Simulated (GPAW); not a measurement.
# Near-edge structure at the C K edge of rock-salt (TiC)₁₋ₓ(ZrC)ₓ at x = 0.875

What does the C K edge look like in rock-salt (TiC)₁₋ₓ(ZrC)ₓ at x = 0.875?

Program: GPAW 26.7.0. Level of theory: X-ray absorption from dipole matrix elements to empty bands, plane-wave PAW LDA. Results are calculated unless marked as measured.

Report form: the programs' logs are mostly left out.

### 1. Starting point

The cell holds 16 atoms: 7 Zr, 8 C and 1 Ti. Its edges and angles: a = 6.581 Å, b = 6.581 Å, c = 6.581 Å, α = 60.0°, β = 60.0°, γ = 60.0°. 16-atom rock-salt cell, 7 of 8 Ti sites taken by Zr at random, lattice constants typed for the ends and interpolated (Vegard).

### 2. Relaxation

The cell was built by hand, so its atoms are relaxed first: near-edge features follow bond lengths closely.

relax.py reads:

```python
import numpy as np
from ase import Atoms
from ase.parallel import parprint, paropen
from gpaw import GPAW, PW, FermiDirac, Mixer, MixerDif, setup_paths
from ase.optimize import BFGS

atoms = Atoms('ZrCZrCZrCZrCZrCZrCZrCTiC',
    cell=[[0, 4.6535, 4.6535],
     [4.6535, 0, 4.6535],
     [4.6535, 4.6535, 0]],
    scaled_positions=[[0.000159, 0.000685, 0.00102],
     [0.755021, 0.253036, 0.248044],
     [0.99901, 0.999961, 0.503911],
     [0.747869, 0.247913, 0.751732],
     [0.99985, 0.501054, 0.998336],
     [0.75244, 0.748296, 0.245501],
     [0.00098, 0.500224, 0.496354],
     [0.750259, 0.749108, 0.751484],
     [0.49827, 0.99867, 0.999915],
     [0.250386, 0.246134, 0.250806],
     [0.502558, 0.997447, 0.499814],
     [0.251127, 0.250561, 0.750867],
     [0.502544, 0.501221, 0.998174],
     [0.251762, 0.752599, 0.251632],
     [0.496331, 0.500581, 0.501341],
     [0.24497, 0.74957, 0.75401]],
    pbc=True)
atoms.calc = GPAW(legacy_gpaw=True, mode=PW(500, force_complex_dtype=True), xc='LDA', setups={},
    kpts={'size': (4, 4, 4), 'gamma': True}, occupations=FermiDirac(0.08),
    charge=0, mixer=Mixer(0.1, 5, 50), maxiter=150,
    convergence={'density': 0.0001, 'eigenstates': 1e-6}, txt='relax.txt')
steps = []
opt = BFGS(atoms, logfile='-')
opt.attach(lambda: steps.append([atoms.get_potential_energy(), float(np.linalg.norm(atoms.get_forces(), axis=1).max())]))
done = opt.run(fmax=0.05, steps=30)
out = dict(done=bool(done), steps=steps, frac=atoms.get_scaled_positions().tolist())
import json
with paropen('out.json', 'w') as f:
    json.dump(out, f)
```

Launch:

```
$ OMP_NUM_THREADS=1 mpirun -n 4 gpaw python relax.py
```

Elapsed: 6.5 min, on 4 MPI ranks of Arm Neoverse V2, shared host; peak memory 0.44 GiB; 26 min of CPU time.

In 5 steps the energy fell by 133 meV (energies extrapolated to zero smearing) and the largest force to 0.048 eV/Å. Atom 16 (C; the text counts from 1, the script from 0) is among those that moved most, by 0.06 Å.

### 3. The field without a hole

A plain self-consistent run shows whether there is a gap, which decides the set-up of the core-hole run.

scf.py reads:

```python
import numpy as np
from ase import Atoms
from ase.parallel import parprint, paropen
from gpaw import GPAW, PW, FermiDirac, Mixer, MixerDif, setup_paths
from gpaw.test import gen
setup_paths.insert(0, '.')
gen('C', name='nch1s', xcname='LDA', corehole=(1, 0, 0), write_xml=True)
from gpaw.mpi import world
world.barrier()

atoms = Atoms('ZrCZrCZrCZrCZrCZrCZrCTiC',
    cell=[[0, 4.6535, 4.6535],
     [4.6535, 0, 4.6535],
     [4.6535, 4.6535, 0]],
    scaled_positions=[[0.0004196, 0.999814, 0.0001349],
     [0.7456658, 0.2543708, 0.2546899],
     [0.9999792, 0.9998209, 0.5004089],
     [0.7456727, 0.2542605, 0.746111],
     [0.0001255, 0.5000511, 0.0000993],
     [0.7462647, 0.7457804, 0.2540541],
     [0.0001548, 0.4998949, 0.5001351],
     [0.7501038, 0.749552, 0.7500108],
     [0.5003936, 0.9996588, 0.0003247],
     [0.2503079, 0.249499, 0.2503131],
     [0.5003639, 0.9995407, 0.5002084],
     [0.2551138, 0.2546258, 0.7449603],
     [0.5003431, 0.4998504, 0.9999395],
     [0.2547676, 0.7450322, 0.2552202],
     [0.4994896, 0.4995689, 0.5001358],
     [0.2543507, 0.7457716, 0.7461569]],
    pbc=True)
atoms.calc = calc = GPAW(legacy_gpaw=True, mode=PW(500, force_complex_dtype=True), xc='LDA', setups={1: 'nch1s'},
    kpts={'size': (4, 4, 4), 'gamma': True}, occupations=FermiDirac(0.05),
    charge=0, mixer=Mixer(0.1, 5, 50), maxiter=150,
    convergence={'density': 0.0001, 'eigenstates': 1e-6}, txt='scf.txt')
energy = atoms.get_potential_energy() + calc.get_reference_energy()
ef = calc.get_fermi_level()
out = dict(energy=energy, fermi=ef, forces=atoms.get_forces().tolist())
parprint(f'all-electron energy {energy:.4f} eV, Fermi level {ef:.4f} eV')
ev = np.array([[calc.get_eigenvalues(k, s) for k in range(len(calc.get_ibz_k_points()))] for s in range(calc.get_number_of_spins())])
out['homo'], out['lumo'], out['counts'] = ev[ev < ef].max(), ev[ev > ef].min(), sorted(set((ev < ef).sum((0, 2)).tolist()))
out['filled'] = (ev[:, 0] < ef).sum(1).tolist()
import json
with paropen('out.json', 'w') as f:
    json.dump(out, f)
```

Launch:

```
$ OMP_NUM_THREADS=1 mpirun -n 4 gpaw python scf.py
```

Run time: 2.1 min. Hardware: 4 MPI ranks; peak memory 0.43 GiB.

The mesh shows no gap, so the system is treated as a metal and the core electron is put at the Fermi level (neutral cell).

### 4. Reference energy of the cell

The photon energy needs a difference of total energies, so the cell and mesh of the coming hole run are first run without a hole.

scf.py: that of step 3 with these lines changed.

```diff
@@ -32,3 +32,3 @@
 atoms.calc = calc = GPAW(legacy_gpaw=True, mode=PW(500, force_complex_dtype=True), xc='LDA', setups={1: 'nch1s'},
-    kpts={'size': (4, 4, 4), 'gamma': True}, occupations=FermiDirac(0.05),
+    kpts={'size': (4, 4, 4), 'gamma': True}, occupations=FermiDirac(0.1),
     charge=0, mixer=Mixer(0.1, 5, 50), maxiter=150,
```

It took 2.1 min on 4 MPI ranks; peak memory 0.44 GiB.

Reference energy: -715990.648 eV with the cores included.

### 5. Spectrum with XCH, C atom 2

The holes are 6.6 Å apart. In GPAW the data set carries the hole's charge, so charge=0 means a charged cell and charge=-1 a neutral one. The excited electron is kept in the cell, where it fills the lowest empty states and screens the hole. After the field has converged, empty bands are computed with the density fixed and the dipole matrix elements are summed.

The absorber has 1 Ti at 2.28 Å, 4 Zr at 2.33 Å and 1 Zr at 2.37 Å (distorted octahedral).

xas.py reads:

```python
import numpy as np
from ase import Atoms
from ase.parallel import parprint, paropen
from gpaw import GPAW, PW, FermiDirac, Mixer, MixerDif, setup_paths
from gpaw.test import gen
setup_paths.insert(0, '.')
gen('C', name='fch1s', xcname='LDA', corehole=(1, 0, 1), write_xml=True)
from gpaw.mpi import world
world.barrier()

atoms = Atoms('ZrCZrCZrCZrCZrCZrCZrCTiC',
    cell=[[0, 4.6535, 4.6535],
     [4.6535, 0, 4.6535],
     [4.6535, 4.6535, 0]],
    scaled_positions=[[0.0004196, 0.999814, 0.0001349],
     [0.7456658, 0.2543708, 0.2546899],
     [0.9999792, 0.9998209, 0.5004089],
     [0.7456727, 0.2542605, 0.746111],
     [0.0001255, 0.5000511, 0.0000993],
     [0.7462647, 0.7457804, 0.2540541],
     [0.0001548, 0.4998949, 0.5001351],
     [0.7501038, 0.749552, 0.7500108],
     [0.5003936, 0.9996588, 0.0003247],
     [0.2503079, 0.249499, 0.2503131],
     [0.5003639, 0.9995407, 0.5002084],
     [0.2551138, 0.2546258, 0.7449603],
     [0.5003431, 0.4998504, 0.9999395],
     [0.2547676, 0.7450322, 0.2552202],
     [0.4994896, 0.4995689, 0.5001358],
     [0.2543507, 0.7457716, 0.7461569]],
    pbc=True)
atoms.calc = calc = GPAW(legacy_gpaw=True, mode=PW(500, force_complex_dtype=True), xc='LDA', setups={1: 'fch1s'},
    kpts={'size': (4, 4, 4), 'gamma': True}, occupations=FermiDirac(0.1),
    charge=-1, mixer=Mixer(0.1, 5, 50), maxiter=150,
    convergence={'density': 0.0001, 'eigenstates': 1e-6}, txt='scf.txt')
energy = atoms.get_potential_energy() + calc.get_reference_energy()
ef = calc.get_fermi_level()
out = dict(energy=energy, fermi=ef, forces=atoms.get_forces().tolist())
parprint(f'all-electron energy {energy:.4f} eV, Fermi level {ef:.4f} eV')
ev = np.array([[calc.get_eigenvalues(k, s) for k in range(len(calc.get_ibz_k_points()))] for s in range(calc.get_number_of_spins())])
out['homo'], out['lumo'], out['counts'] = ev[ev < ef].max(), ev[ev > ef].min(), sorted(set((ev < ef).sum((0, 2)).tolist()))
out['filled'] = (ev[:, 0] < ef).sum(1).tolist()

from ase.units import Ha
from gpaw.xas import dipole_matrix_elements
nb = int(calc.get_number_of_electrons() / 2) + 145
top, nb = nb, nb + 8 + nb // 12
nscf = calc.fixed_density(kpts={'size': (6, 6, 6), 'gamma': True}, nbands=nb,
    convergence={'bands': top, 'eigenstates': 5e-3}, maxiter=60, txt='nscf.txt')
cell = atoms.cell.array
ops = [cell.T @ U.T @ np.linalg.inv(cell.T) for U in nscf.wfs.kd.symmetry.op_scc]
E = np.arange(-6, 30, 0.1)
fwhm = np.interp(E, [4, 25], [0.9, 3.5])
Y, X, zero, highest = 0, 0, 1e9, 1e9
for spin in range(nscf.get_number_of_spins()):
    wfs = nscf.wfs
    mine = wfs.bd.get_slice()  # this rank's bands
    A = dipole_matrix_elements(wfs.setups[1])
    eps = np.zeros((wfs.kd.nibzkpts, nb))
    d = np.zeros((3, A.shape[1], wfs.kd.nibzkpts, nb), complex)
    for kpt in wfs.kpt_u:
        if kpt.s == spin and 1 in kpt.P_ani:
            eps[kpt.k, mine] = kpt.eps_n * Ha
            d[:, :, kpt.k, mine] = (kpt.weight * wfs.nspins / 2) ** 0.5 * np.inner(A, kpt.P_ani[1])
    world.sum(eps)
    world.sum(d)
    T = np.einsum('amkn,bmkn->abkn', d, d.conj()).real
    T = sum(np.einsum('ai,ijkn,bj->abkn', R, T, R) for R in ops) / len(ops)
    empty = eps > ef
    zero, highest = min(zero, eps[empty].min()), min(highest, eps[:, top - 1].min())
    lines = [(eps, T, empty)] if spin == 0 else lines + [(eps, T, empty)]
for eps, T, empty in lines:
    f = np.einsum('aakn->akn', T).reshape(3, -1)
    x = eps.ravel() - zero
    w = np.interp(x, E, fwhm) / 2.35482
    g = np.exp(-0.5 * ((E[:, None] - x) / w) ** 2) / (w * (2 * np.pi) ** 0.5)
    Y = Y + (f * empty.ravel()) @ g.T
    X = X + (f * ~empty.ravel()) @ g.T
out.update(E=E.round(2).tolist(), xas=Y.tolist(), xes=X.tolist(), zero=zero, valid=highest - zero, nk=len(eps), nb=nb)
for i in range(0, len(E), 10):
    parprint(f'{E[i]:7.2f}', *(f'{v:10.3e}' for v in Y[:, i]))
import json
with paropen('out.json', 'w') as f:
    json.dump(out, f)
```

Launch:

```
$ OMP_NUM_THREADS=1 mpirun -n 4 gpaw python xas.py
```

Elapsed: 14 min, on 4 MPI ranks; peak memory 1.3 GiB.

The C K spectrum, C atom 2, excited-electron core hole (neutral cell) (energy from the lowest empty level; intensity scaled to a mean of 1 over the first 20 eV):

```tsv
E (eV)	isotropic	ε ∥ x	ε ∥ y
-2.0	0.00	0.00	0.00
-1.0	0.00	0.00	0.00
0.0	0.41	0.34	0.44
1.0	0.89	0.68	0.99
2.0	1.17	0.78	1.36
3.0	1.46	2.07	1.16
4.0	1.86	3.06	1.27
5.0	1.24	1.09	1.32
6.0	0.73	0.82	0.68
7.0	0.94	1.02	0.90
8.0	1.38	1.05	1.54
9.0	1.62	1.05	1.91
10.0	1.43	1.08	1.61
11.0	1.21	1.28	1.17
12.0	1.26	1.53	1.12
13.0	1.33	1.41	1.29
14.0	1.03	0.95	1.07
15.0	0.59	0.60	0.58
16.0	0.42	0.47	0.39
17.0	0.36	0.39	0.35
18.0	0.30	0.31	0.29
19.0	0.29	0.31	0.28
20.0	0.32	0.33	0.31
21.0	0.34	0.35	0.33
22.0	0.41	0.43	0.39
23.0	0.55	0.59	0.53
24.0	0.72	0.76	0.70
25.0	0.91	0.93	0.90
26.0	1.11	1.10	1.11
27.0	1.23	1.18	1.26
28.0	1.19	1.10	1.24
29.0	1.00	0.93	1.04
```

Main maxima below 24 eV (height): 4.1 eV (1.87), 9.1 eV (1.62) and 12.8 eV (1.33). A K edge sees empty p states; the first features are C p mixed into the empty d states of the Ti and Zr neighbours, and the broad ones above probably into the cations' higher empty bands.

The total-energy difference is 284.86 eV. One term is added: -6.67 eV, since the hole is spin-paired here and a spin-polarised one costs that much less in the free atom (computed apart). The photon energy is then 278.19 eV. The functional leaves an error in such absolute values: in the free atom LDA prices this hole 2.9 eV below PBE (computed apart), and PBE is itself good to a few eV.

### 6. Reference energy of the cell

The absorbing element, whose data set is made anew, changes for the next run, so it gets a reference energy of its own.

scf.py: that of step 4 with these lines changed.

```diff
@@ -6,3 +6,3 @@
 setup_paths.insert(0, '.')
-gen('C', name='nch1s', xcname='LDA', corehole=(1, 0, 0), write_xml=True)
+gen('Ti', name='nch1s', xcname='LDA', corehole=(1, 0, 0), write_xml=True)
 from gpaw.mpi import world
@@ -31,3 +31,3 @@
     pbc=True)
-atoms.calc = calc = GPAW(legacy_gpaw=True, mode=PW(500, force_complex_dtype=True), xc='LDA', setups={1: 'nch1s'},
+atoms.calc = calc = GPAW(legacy_gpaw=True, mode=PW(500, force_complex_dtype=True), xc='LDA', setups={14: 'nch1s'},
     kpts={'size': (4, 4, 4), 'gamma': True}, occupations=FermiDirac(0.1),
```

Launch:

```
$ OMP_NUM_THREADS=1 mpirun -n 4 gpaw python scf.py
```

The job ended after 2.1 min (4 MPI ranks; peak memory 0.43 GiB; 8.5 min of CPU time).

Reference energy: -715990.648 eV with the cores included.

### 7. Spectrum with XCH, Ti atom 15

The holes are 6.6 Å apart. The excited electron is kept in the cell, where it fills the lowest empty states and screens the hole. After the field has converged, empty bands are computed with the density fixed and the dipole matrix elements are summed.

The absorber has 3 C at 2.28 Å and 3 C at 2.29 Å (octahedral).

xas.py: that of step 5 with these lines changed.

```diff
@@ -6,3 +6,3 @@
 setup_paths.insert(0, '.')
-gen('C', name='fch1s', xcname='LDA', corehole=(1, 0, 1), write_xml=True)
+gen('Ti', name='fch1s', xcname='LDA', corehole=(1, 0, 1), write_xml=True)
 from gpaw.mpi import world
@@ -31,3 +31,3 @@
     pbc=True)
-atoms.calc = calc = GPAW(legacy_gpaw=True, mode=PW(500, force_complex_dtype=True), xc='LDA', setups={1: 'fch1s'},
+atoms.calc = calc = GPAW(legacy_gpaw=True, mode=PW(500, force_complex_dtype=True), xc='LDA', setups={14: 'fch1s'},
     kpts={'size': (4, 4, 4), 'gamma': True}, occupations=FermiDirac(0.1),
@@ -52,3 +52,3 @@
 E = np.arange(-6, 30, 0.1)
-fwhm = np.interp(E, [4, 25], [0.9, 3.5])
+fwhm = np.interp(E, [4, 25], [0.94, 3.5])
 Y, X, zero, highest = 0, 0, 1e9, 1e9
@@ -57,3 +57,3 @@
     mine = wfs.bd.get_slice()  # this rank's bands
-    A = dipole_matrix_elements(wfs.setups[1])
+    A = dipole_matrix_elements(wfs.setups[14])
     eps = np.zeros((wfs.kd.nibzkpts, nb))
@@ -61,5 +61,5 @@
     for kpt in wfs.kpt_u:
-        if kpt.s == spin and 1 in kpt.P_ani:
+        if kpt.s == spin and 14 in kpt.P_ani:
             eps[kpt.k, mine] = kpt.eps_n * Ha
-            d[:, :, kpt.k, mine] = (kpt.weight * wfs.nspins / 2) ** 0.5 * np.inner(A, kpt.P_ani[1])
+            d[:, :, kpt.k, mine] = (kpt.weight * wfs.nspins / 2) ** 0.5 * np.inner(A, kpt.P_ani[14])
     world.sum(eps)
```

Launch:

```
$ OMP_NUM_THREADS=1 mpirun -n 4 gpaw python xas.py
```

Wall time 14 min (4 MPI ranks); peak memory 1.3 GiB; 57 min of CPU time.

The Ti K spectrum, Ti atom 15, excited-electron core hole (neutral cell) (energy from the lowest empty level; intensity scaled to a mean of 1 over the first 20 eV):

```tsv
E (eV)	intensity
-2.0	0.00
-1.5	0.00
-1.0	0.00
-0.5	0.03
0.0	0.11
0.5	0.13
1.0	0.07
1.5	0.06
2.0	0.08
2.5	0.10
3.0	0.09
3.5	0.11
4.0	0.16
4.5	0.21
5.0	0.21
5.5	0.27
6.0	0.50
6.5	0.68
7.0	0.68
7.5	0.68
8.0	0.72
8.5	0.75
9.0	0.78
9.5	0.82
10.0	0.83
10.5	0.85
11.0	0.93
11.5	1.15
12.0	1.52
12.5	1.97
13.0	2.34
13.5	2.48
14.0	2.42
14.5	2.28
15.0	2.17
15.5	2.08
16.0	1.96
16.5	1.77
17.0	1.53
17.5	1.30
18.0	1.15
18.5	1.10
19.0	1.13
19.5	1.18
20.0	1.23
20.5	1.25
21.0	1.25
21.5	1.24
22.0	1.23
22.5	1.21
23.0	1.19
23.5	1.17
24.0	1.13
24.5	1.11
25.0	1.09
25.5	1.09
26.0	1.11
26.5	1.15
27.0	1.20
27.5	1.25
28.0	1.31
28.5	1.35
29.0	1.37
29.5	1.37
```

Main maxima below 29 eV (height): 0.3 eV (0.14), 13.6 eV (2.48) and 20.7 eV (1.25). A K edge sees empty p states. The first eV above the zero hold little dipole weight, as the lowest empty bands are of d character; the main edge, of 4p character, rises through 0.6 near 6 eV above the zero.

The total-energy difference is 4970.31 eV. One term is added: -22.68 eV, since the hole is spin-paired here and a spin-polarised one costs that much less in the free atom (computed apart). The photon energy is then 4947.63 eV. The tabulated edge of the element is 4966 eV. The functional leaves an error in such absolute values: in the free atom LDA prices this hole 13.2 eV below PBE (computed apart), and PBE is itself good to a few eV.

### 8. Outcome

```json
{
 "absorber and edge": "C K, atom 2 of the ground-state input (counted from 1)",
 "surroundings": "1 Ti at 2.28 Å, 4 Zr at 2.33 Å and 1 Zr at 2.37 Å (distorted octahedral)",
 "highest intensity below 16 eV": "4.1 eV above the zero, height 1.87",
 "photon energy of the zero, with the added terms": "278.2 eV (raw 284.9 eV; LDA puts this hole about 3 eV below PBE, itself good to a few eV)"
}
```

What this shows: The C K edge of atom 2, with 1 Ti at 2.28 Å, 4 Zr at 2.33 Å and 1 Zr at 2.37 Å (distorted octahedral), has its highest intensity of the first 16 eV at 4.1 eV above the zero, near 282 eV in photon energy (LDA puts this hole about 3 eV below PBE, itself good to a few eV), 1.9 times the mean level of the first 20 eV (Gaussian full width 0.9 eV up to 4 eV, rising linearly to 3.5 eV at 25 eV). At the C K edge of atom 2 polarisation matters most near 3.7 eV, where the curves differ by 2.2 on this scale.

[Logs are printed without paths, hosts, clocks, repeated set-up lines and the standing remarks that a program may print on its own settings, such as how far it seeks lower states.]

[Hosts, paths, dates, database ids (printed as entryN), source tags and the programs' standing remarks are cut or masked in the printed files.]

[Lists of maxima count a maximum above −3 eV only where it reaches 4 % of the highest in the window and stands out from its surroundings by 2 % of it (1.5 % where it reaches 55 %); shoulders and weaker maxima are passed over, and of the rest the first, up to two pre-edge ones and the few strongest are named.]
